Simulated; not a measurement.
# A breaking trace: O, between Ni (111) faces with pyramids, part 3 of 7

Wanted: the geometry, energy and conductance at each step of a pull.

DFT PBE, plane waves, PAW; relaxation of a junction, electrodes held but for their tips (the session's first sound run).

So far, conductance of the junction (G₀): step 3 (transmission between the leads, displacement 0 Å) 0.894.

### 4. Relaxation of the scattering region, displacement 0.3 Å

This step: DFT PBE, plane waves, PAW; relaxation of a junction, electrodes held but for their tips.

The electrodes are moved to a displacement of 0.3 Å, starting from the last relaxed geometry, with the added length put in thirds behind each tip atom and into one gap between the tips; the free atoms then relax.

The cell differs from the one that the last finished run ended in (c 21.616 → 21.916 Å).

input.yaml reads:

```yaml
crystal:
  lattice:
    - [7.4670476093, 0.0, 0.0]
    - [3.7335238047, 6.4666529209, 0.0]
    - [0.0, 0.0, 21.9159383153]
  atoms:
    - { symbol: Ni, position: [0.722222222, 0.722222222, 0.0], spin: 0.66 }
    - { symbol: Ni, position: [0.722222222, 0.055555556, 0.0], spin: 0.66 }
    - { symbol: Ni, position: [0.722222222, 0.388888889, 0.0], spin: 0.66 }
    - { symbol: Ni, position: [0.055555556, 0.722222222, 0.0], spin: 0.66 }
    - { symbol: Ni, position: [0.055555556, 0.055555556, 0.0], spin: 0.63 }
    - { symbol: Ni, position: [0.055555556, 0.388888889, 0.0], spin: 0.63 }
    - { symbol: Ni, position: [0.388888889, 0.722222222, 0.0], spin: 0.66 }
    - { symbol: Ni, position: [0.388888889, 0.055555556, 0.0], spin: 0.63 }
    - { symbol: Ni, position: [0.388888889, 0.388888889, 0.0], spin: 0.66 }
    - { symbol: Ni, position: [0.833333333, 0.833333333, 0.092730365], spin: 0.68 }
    - { symbol: Ni, position: [0.833333333, 0.166666667, 0.092730365], spin: 0.67 }
    - { symbol: Ni, position: [0.833333333, 0.5, 0.092730365], spin: 0.67 }
    - { symbol: Ni, position: [0.166666667, 0.833333333, 0.092730365], spin: 0.67 }
    - { symbol: Ni, position: [0.166666667, 0.166666667, 0.092730365], spin: 0.67 }
    - { symbol: Ni, position: [0.166666667, 0.5, 0.092730365], spin: 0.67 }
    - { symbol: Ni, position: [0.5, 0.833333333, 0.092730365], spin: 0.67 }
    - { symbol: Ni, position: [0.5, 0.166666667, 0.092730365], spin: 0.67 }
    - { symbol: Ni, position: [0.5, 0.5, 0.092730365], spin: 0.7 }
    - { symbol: Ni, position: [0.944444444, 0.944444444, 0.185460729], spin: 0.73 }
    - { symbol: Ni, position: [0.944444444, 0.277777778, 0.185460729], spin: 0.68 }
    - { symbol: Ni, position: [0.944444444, 0.611111111, 0.185460729], spin: 0.73 }
    - { symbol: Ni, position: [0.277777778, 0.944444444, 0.185460729], spin: 0.68 }
    - { symbol: Ni, position: [0.277777778, 0.277777778, 0.185460729], spin: 0.68 }
    - { symbol: Ni, position: [0.277777778, 0.611111111, 0.185460729], spin: 0.67 }
    - { symbol: Ni, position: [0.611111111, 0.944444444, 0.185460729], spin: 0.73 }
    - { symbol: Ni, position: [0.611111111, 0.277777778, 0.185460729], spin: 0.67 }
    - { symbol: Ni, position: [0.611111111, 0.611111111, 0.185460729], spin: 0.67 }
    - { symbol: Ni, position: [0.394509976, 0.394509976, 0.275375177], spin: 0.9 }
    - { symbol: Ni, position: [0.710980047, 0.394509976, 0.275375177], spin: 0.9 }
    - { symbol: Ni, position: [0.394509976, 0.710980047, 0.275375177], spin: 0.9 }
    - { symbol: Ni, position: [0.5, 0.5, 0.371445069], spin: 0.8 }
    - { symbol: O, position: [0.5, 0.5, 0.451353373], spin: 0.26 }
    - { symbol: Ni, position: [0.5, 0.5, 0.535824567], spin: 0.8 }
    - { symbol: Ni, position: [0.605490024, 0.605490024, 0.631894459], spin: 0.9 }
    - { symbol: Ni, position: [0.289019953, 0.605490024, 0.631894459], spin: 0.9 }
    - { symbol: Ni, position: [0.605490024, 0.289019953, 0.631894459], spin: 0.9 }
    - { symbol: Ni, position: [0.388888889, 0.388888889, 0.721808906], spin: 0.67 }
    - { symbol: Ni, position: [0.388888889, 0.722222222, 0.721808906], spin: 0.67 }
    - { symbol: Ni, position: [0.388888889, 0.055555556, 0.721808906], spin: 0.73 }
    - { symbol: Ni, position: [0.722222222, 0.388888889, 0.721808906], spin: 0.67 }
    - { symbol: Ni, position: [0.722222222, 0.722222222, 0.721808906], spin: 0.68 }
    - { symbol: Ni, position: [0.722222222, 0.055555556, 0.721808906], spin: 0.68 }
    - { symbol: Ni, position: [0.055555556, 0.388888889, 0.721808906], spin: 0.73 }
    - { symbol: Ni, position: [0.055555556, 0.722222222, 0.721808906], spin: 0.68 }
    - { symbol: Ni, position: [0.055555556, 0.055555556, 0.721808906], spin: 0.73 }
    - { symbol: Ni, position: [0.5, 0.5, 0.814539271], spin: 0.7 }
    - { symbol: Ni, position: [0.5, 0.833333333, 0.814539271], spin: 0.67 }
    - { symbol: Ni, position: [0.5, 0.166666667, 0.814539271], spin: 0.67 }
    - { symbol: Ni, position: [0.833333333, 0.5, 0.814539271], spin: 0.67 }
    - { symbol: Ni, position: [0.833333333, 0.833333333, 0.814539271], spin: 0.67 }
    - { symbol: Ni, position: [0.833333333, 0.166666667, 0.814539271], spin: 0.67 }
    - { symbol: Ni, position: [0.166666667, 0.5, 0.814539271], spin: 0.67 }
    - { symbol: Ni, position: [0.166666667, 0.833333333, 0.814539271], spin: 0.67 }
    - { symbol: Ni, position: [0.166666667, 0.166666667, 0.814539271], spin: 0.68 }
    - { symbol: Ni, position: [0.611111111, 0.611111111, 0.907269635], spin: 0.66 }
    - { symbol: Ni, position: [0.611111111, 0.944444444, 0.907269635], spin: 0.63 }
    - { symbol: Ni, position: [0.611111111, 0.277777778, 0.907269635], spin: 0.66 }
    - { symbol: Ni, position: [0.944444444, 0.611111111, 0.907269635], spin: 0.63 }
    - { symbol: Ni, position: [0.944444444, 0.944444444, 0.907269635], spin: 0.63 }
    - { symbol: Ni, position: [0.944444444, 0.277777778, 0.907269635], spin: 0.66 }
    - { symbol: Ni, position: [0.277777778, 0.611111111, 0.907269635], spin: 0.66 }
    - { symbol: Ni, position: [0.277777778, 0.944444444, 0.907269635], spin: 0.66 }
    - { symbol: Ni, position: [0.277777778, 0.277777778, 0.907269635], spin: 0.66 }
magnetization:
  spin_polarized: true
kpoints:
  mp_grid: { grid: [2, 2, 1] }
scf:
  occupations: { method: fermi_dirac, width: 0.1 }
hamiltonian:
  xc: pbe
relax:
  constraints:
    - { sites: [0, 1, 2, 3, 4, 5, 6, 7, 8, 9, 10, 11, 12, 13, 14, 15, 16, 17, 18, 19, 20, 21, 22, 23, 24, 25, 26, 36, 37, 38, 39, 40, 41, 42, 43, 44, 45, 46, 47, 48, 49, 50, 51, 52, 53, 54, 55, 56, 57, 58, 59, 60, 61, 62] }
  f_tol: 0.05
  max_steps: 45
```

Launch:

```
> dft run input.yaml --threads 16 --pin off --max-ram 61440MiB --backend cuda --events-out ev --progress --plain --runs-dir out
```

Numbers of over 12 decimals in the logs are rounded to 6 here.

The log of the run:

```text
[...]
Crystal: 63 atoms, lattice volume = 1058.251 Å³
Basis set: ecut = 420 eV, 20737 PW (Γ), exchange–correlation on 100×100×300 points (8 copies of the dense FFT grid, shifted against one another)
Bands: 700, of which v1, the nominal top of the filled ones, is band 561 counted from 1 (560 counted from 0)
Symmetry: 6 space group operations
[...]
k-points: 2 of 4
[...]
Starting moments: Σ|m| = 43.58 μB on 63 of 63 sites
[...]
- { symbol: Ni, position: [0.055556, 0.722222222, 0.0] }
    - { symbol: Ni, position: [0.055556, 0.055556, 0.0] }
    - { symbol: Ni, position: [0.055556, 0.388889, 0.0] }
    - { symbol: Ni, position: [0.388889, 0.722222222, 0.0] }
    - { symbol: Ni, position: [0.388889, 0.055556, 0.0] }
[...]
- { symbol: O, position: [0.5, 0.500000, 0.453643] }
[...]
- { symbol: Ni, position: [0.944444, 0.277778, 0.907270] }
    - { symbol: Ni, position: [0.277778, 0.611111111, 0.907270] }
    - { symbol: Ni, position: [0.277778, 0.944444, 0.907270] }
    - { symbol: Ni, position: [0.277778, 0.277778, 0.907270] }
[key lines of the parts left out:]
SCF converged after 22 iterations
```

It took 26 s on 1 × NVIDIA GB200 with 16 threads of Arm Neoverse V2, shared host; peak memory 2 GiB.

Relaxation path:

```
step  energy less that of the first step (eV)  largest force component (eV/Å)
   1                                   0.0000                          0.8715
   2                                  -0.0162                          0.7086
   3                                  -0.0377                          0.1462
   4                                  -0.0385                          0.0084
```

The run keeps the 6 symmetry operations that it works with, so distortions that break them were not tested.

The atoms that moved most (Å):

```
atom      dx      dy      dz  length
 O32   0.000   0.000   0.050   0.050
Ni28   0.007   0.004   0.026   0.027
Ni29  -0.007   0.004   0.026   0.027
Ni30   0.000  -0.008   0.026   0.027
Ni34  -0.007  -0.004  -0.025   0.027
Ni36   0.000   0.008  -0.025   0.027
Ni35   0.007  -0.004  -0.025   0.027
Ni31   0.000   0.000   0.020   0.020
```

By hand: the energy changes by +0.4236 eV over 0.30 Å, a mean force of 1.412 eV/Å × 1.602 = 2.26 nN, on the relaxations' thin mesh.

The largest force component on a free atom ends at 0.008 eV/Å, under the limit of 0.05. The apex atoms end 3.56 Å apart, and their nearest bridge atoms lie at 1.78 Å (Ni–O) and 1.78 Å (Ni–O).

### 5. Transmission, displacement 0.3 Å

This step: DFT PBE, plane waves, PAW; transmission of a junction between electrodes.

The transmission is computed for this geometry in the same way.

input.yaml reads:

```yaml
crystal:
  lattice:
    - [7.4670476093, 0.0, 0.0]
    - [3.7335238047, 6.4666529209, 0.0]
    - [0.0, 0.0, 21.9159383153]
  atoms:
    - { symbol: Ni, position: [0.722222222, 0.722222222, 0.0], spin: 0.67 }
    - { symbol: Ni, position: [0.722222222, 0.055555556, 0.0], spin: 0.67 }
    - { symbol: Ni, position: [0.722222222, 0.388888889, 0.0], spin: 0.67 }
    - { symbol: Ni, position: [0.055555556, 0.722222222, 0.0], spin: 0.67 }
    - { symbol: Ni, position: [0.0555555557, 0.0555555557, 0.0], spin: 0.67 }
    - { symbol: Ni, position: [0.0555555557, 0.3888888887, 0.0], spin: 0.67 }
    - { symbol: Ni, position: [0.388888889, 0.722222222, 0.0], spin: 0.67 }
    - { symbol: Ni, position: [0.3888888887, 0.0555555557, 0.0], spin: 0.67 }
    - { symbol: Ni, position: [0.388888889, 0.388888889, 0.0], spin: 0.67 }
    - { symbol: Ni, position: [0.8333333333, 0.8333333333, 0.092730365], spin: 0.67 }
    - { symbol: Ni, position: [0.833333333, 0.166666667, 0.092730365], spin: 0.67 }
    - { symbol: Ni, position: [0.833333333, 0.5, 0.092730365], spin: 0.67 }
    - { symbol: Ni, position: [0.166666667, 0.833333333, 0.092730365], spin: 0.67 }
    - { symbol: Ni, position: [0.1666666667, 0.1666666667, 0.092730365], spin: 0.67 }
    - { symbol: Ni, position: [0.166666667, 0.5, 0.092730365], spin: 0.67 }
    - { symbol: Ni, position: [0.5, 0.833333333, 0.092730365], spin: 0.67 }
    - { symbol: Ni, position: [0.5, 0.166666667, 0.092730365], spin: 0.67 }
    - { symbol: Ni, position: [0.5, 0.5, 0.092730365], spin: 0.67 }
    - { symbol: Ni, position: [0.9444444443, 0.9444444443, 0.185460729], spin: 0.67 }
    - { symbol: Ni, position: [0.944444444, 0.277777778, 0.185460729], spin: 0.67 }
    - { symbol: Ni, position: [0.9444444443, 0.6111111113, 0.185460729], spin: 0.67 }
    - { symbol: Ni, position: [0.277777778, 0.944444444, 0.185460729], spin: 0.67 }
    - { symbol: Ni, position: [0.277777778, 0.277777778, 0.185460729], spin: 0.67 }
    - { symbol: Ni, position: [0.277777778, 0.611111111, 0.185460729], spin: 0.67 }
    - { symbol: Ni, position: [0.6111111113, 0.9444444443, 0.185460729], spin: 0.67 }
    - { symbol: Ni, position: [0.611111111, 0.277777778, 0.185460729], spin: 0.67 }
    - { symbol: Ni, position: [0.611111111, 0.611111111, 0.185460729], spin: 0.67 }
    - { symbol: Ni, position: [0.3951083456, 0.3951083456, 0.2765491225], spin: 0.91 }
    - { symbol: Ni, position: [0.7097833089, 0.3951083456, 0.2765491225], spin: 0.91 }
    - { symbol: Ni, position: [0.3951083456, 0.7097833089, 0.2765491225], spin: 0.91 }
    - { symbol: Ni, position: [0.5, 0.5, 0.372365609], spin: 0.87 }
    - { symbol: O, position: [0.5, 0.5, 0.4536427161], spin: 0.3 }
    - { symbol: Ni, position: [0.5, 0.5, 0.5349329377], spin: 0.87 }
    - { symbol: Ni, position: [0.6048720757, 0.6048720757, 0.6307395881], spin: 0.91 }
    - { symbol: Ni, position: [0.2902558487, 0.6048720757, 0.6307395881], spin: 0.91 }
    - { symbol: Ni, position: [0.6048720757, 0.2902558487, 0.6307395881], spin: 0.91 }
    - { symbol: Ni, position: [0.388888889, 0.388888889, 0.721808906], spin: 0.67 }
    - { symbol: Ni, position: [0.388888889, 0.722222222, 0.721808906], spin: 0.67 }
    - { symbol: Ni, position: [0.3888888887, 0.0555555557, 0.721808906], spin: 0.67 }
    - { symbol: Ni, position: [0.722222222, 0.388888889, 0.721808906], spin: 0.67 }
    - { symbol: Ni, position: [0.722222222, 0.722222222, 0.721808906], spin: 0.67 }
    - { symbol: Ni, position: [0.722222222, 0.055555556, 0.721808906], spin: 0.67 }
    - { symbol: Ni, position: [0.0555555557, 0.3888888887, 0.721808906], spin: 0.67 }
    - { symbol: Ni, position: [0.055555556, 0.722222222, 0.721808906], spin: 0.67 }
    - { symbol: Ni, position: [0.0555555557, 0.0555555557, 0.721808906], spin: 0.67 }
    - { symbol: Ni, position: [0.5, 0.5, 0.814539271], spin: 0.67 }
    - { symbol: Ni, position: [0.5, 0.833333333, 0.814539271], spin: 0.67 }
    - { symbol: Ni, position: [0.5, 0.166666667, 0.814539271], spin: 0.67 }
    - { symbol: Ni, position: [0.833333333, 0.5, 0.814539271], spin: 0.67 }
    - { symbol: Ni, position: [0.8333333333, 0.8333333333, 0.814539271], spin: 0.67 }
    - { symbol: Ni, position: [0.833333333, 0.166666667, 0.814539271], spin: 0.67 }
    - { symbol: Ni, position: [0.166666667, 0.5, 0.814539271], spin: 0.67 }
    - { symbol: Ni, position: [0.166666667, 0.833333333, 0.814539271], spin: 0.67 }
    - { symbol: Ni, position: [0.1666666667, 0.1666666667, 0.814539271], spin: 0.67 }
    - { symbol: Ni, position: [0.611111111, 0.611111111, 0.907269635], spin: 0.67 }
    - { symbol: Ni, position: [0.6111111113, 0.9444444443, 0.907269635], spin: 0.67 }
    - { symbol: Ni, position: [0.611111111, 0.277777778, 0.907269635], spin: 0.67 }
    - { symbol: Ni, position: [0.9444444443, 0.6111111113, 0.907269635], spin: 0.67 }
    - { symbol: Ni, position: [0.9444444443, 0.9444444443, 0.907269635], spin: 0.67 }
    - { symbol: Ni, position: [0.944444444, 0.277777778, 0.907269635], spin: 0.67 }
    - { symbol: Ni, position: [0.277777778, 0.611111111, 0.907269635], spin: 0.67 }
    - { symbol: Ni, position: [0.277777778, 0.944444444, 0.907269635], spin: 0.67 }
    - { symbol: Ni, position: [0.277777778, 0.277777778, 0.907269635], spin: 0.67 }
magnetization:
  spin_polarized: true
kpoints:
  mp_grid: { grid: [4, 4, 1] }
scf:
  occupations: { method: fermi_dirac, width: 0.1 }
hamiltonian:
  xc: pbe
output:
  transmission:
    leads: [[54, 0]]
    e_range: [-0.42, 0.42]
    de: 0.035
    kmesh: [4, 4]
  write_potential: true
  write_density: true
  volumetric_format: npy
```

The log of the run:

```text
[...]
Crystal: 63 atoms, lattice volume = 1058.251 Å³
Basis set: ecut = 420 eV, 20737 PW (Γ)
Bands: 700, of which v1, the nominal top of the filled ones, is band 561 counted from 1 (560 counted from 0)
Symmetry: 6 space group operations
[...]
k-points: 4 of 16 (time reversal used)
[...]
Starting moments: Σ|m| = 43.68 μB on 63 of 63 sites
[...]
SCF iter   1: F=—  HF=-362559.725187 eV  |F-HF|=—  |Δ(HF+E_count)|=         —  Δρ=4.51e-2 (↑3.75e-2 ↓4.51e-2)  dr2=2.31e2  dr2_m=8.39e0  M=48.157 μB ∫|m|=52.087 μB  β_m=0.30  ethr=3.10e-3  ⟨swp⟩=6.0  Hψ=21813  notcnv=0  defer=354
[...]
SCF iter   6: F=—  HF=-362599.519753 eV  |F-HF|=—  |Δ(HF+E_count)|=    5.10e0  Δρ=1.35e-2 (↑1.35e-2 ↓9.24e-3)  dr2=1.70e0  dr2_m=8.28e-1  M=47.067 μB ∫|m|=51.558 μB  β_m=0.20  ethr=3.10e-3  ⟨swp⟩=2.0  Hψ=6952  notcnv=0  defer=686
[...]
SCF iter  46: F=—  HF=-362613.409775 eV  |F-HF|=—  |Δ(HF+E_count)|=   2.79e-9  Δρ=3.52e-7 (↑2.56e-7 ↓3.52e-7)  dr2=4.45e-9  dr2_m=6.15e-10  M=42.409 μB ∫|m|=48.206 μB  β_m=0.09  ethr=1.86e-12  ⟨swp⟩=1.1  Hψ=5601  notcnv=0  defer=688
[...]
SCF iter  48: F=-362613.409775 eV  HF=-362613.409775 eV  |F-HF|=1.99e-8  |Δ(HF+E_count)|=   1.80e-9  Δρ=7.38e-7 (↑1.57e-7 ↓7.38e-7)  dr2=2.21e-8  dr2_m=9.99e-10  M=42.409 μB ∫|m|=48.206 μB  ethr=1.00e-12  ⟨swp⟩=10.1  Hψ=23948  notcnv=0
SCF 1 converged in 48 iterations: F = -362613.409775 eV  dr2 = 2.21e-8
[...]
SCF converged after 48 iterations
[...]
--- Transmission ---
  basis      : 421 plane waves across, 32 finite elements along
  points     : 4, standing for a mesh of 4 x 4
  on the GPU : 4 up, 4 down of these points
[...]
filled         : 5.3 meV under the level at which it is neutral
    channels       : 5.812500e0 up, 1.400000e1 down
[...]
junction   : crystal 0 to crystal 0, -0.33 to 19.56 Å
    transmission   : 3.960338e-1 up, 1.157706e0 down
[...]
resistance     : 6.4649e-3 Ω µm² beyond half of each lead's own
```

Wall time 1.9 min (1 × NVIDIA GB200 with 16 threads); peak memory 7.6 GiB.

This step gave:

* energy at zero smearing: -362611.6492 eV
* total moment: 42.41 μB
* absolute moment: 48.25 μB
* transmission at the energy nearest the Fermi level, spin up: 0.3960
* transmission at the energy nearest the Fermi level, spin down: 1.158
* step of the lead's Hamiltonian: 15 meV
* conductance of the junction: 0.8786 G₀

Table of transmission by energy, zero at the Fermi level:

```
energy (eV)  spin up  spin down
     -0.420     1.22       1.31
     -0.385     1.02       1.88
     -0.350    0.885       2.37
     -0.315    0.780       2.50
     -0.245    0.609       2.48
     -0.210    0.537       1.72
     -0.175    0.472       1.51
     -0.140    0.434       1.56
     -0.105    0.404       1.29
     -0.070    0.388       1.31
     -0.035    0.393        1.2
      0.000    0.396       1.16
      0.035    0.389       1.55
      0.070    0.375       1.91
      0.105    0.361       2.20
      0.140    0.348       2.36
      0.175    0.337       2.08
      0.210    0.327          2
      0.245    0.317       1.36
      0.315    0.298       1.24
      0.350    0.286       1.29
      0.385    0.276       1.38
      0.420    0.268       1.51
```

Site moment by element, in μB:

```
element  atoms   mean  spread (r.m.s.)  least  largest
     Ni     62  0.713            0.074  0.660    0.903
      O      1  0.298            0.000  0.298    0.298
```

The atoms farthest from the mean of their element:

```
atom        x, y, z (Å)  site moment (μB)
Ni30   5.60, 4.59, 6.06             0.903
Ni28   4.43, 2.56, 6.06             0.903
Ni29   6.78, 2.56, 6.06             0.903
Ni35  4.43, 3.91, 13.82             0.903
Ni36  5.60, 1.88, 13.82             0.903
Ni34  6.77, 3.91, 13.82             0.903
Ni31   5.60, 3.23, 8.16             0.884
Ni33  5.60, 3.23, 11.72             0.884
```

The conductance is 0.879 G₀. The conductance is 0.98 times that of the last run that gave one. The lead's Hamiltonian steps by 15.0 meV, which the program lets pass, though it counts in the error estimate. The largest term of the program's error estimate is 122 %, from band edges of the leads and from resonances.

[end of part 3 of 7]

[Logs are printed without paths, hosts, clocks, repeated set-up lines and the standing remarks that a program may print on its own settings, such as how far it seeks lower states.]

[Hosts, paths, dates, database ids (printed as entryN), source tags and the programs' standing remarks are cut or masked in the printed files.]
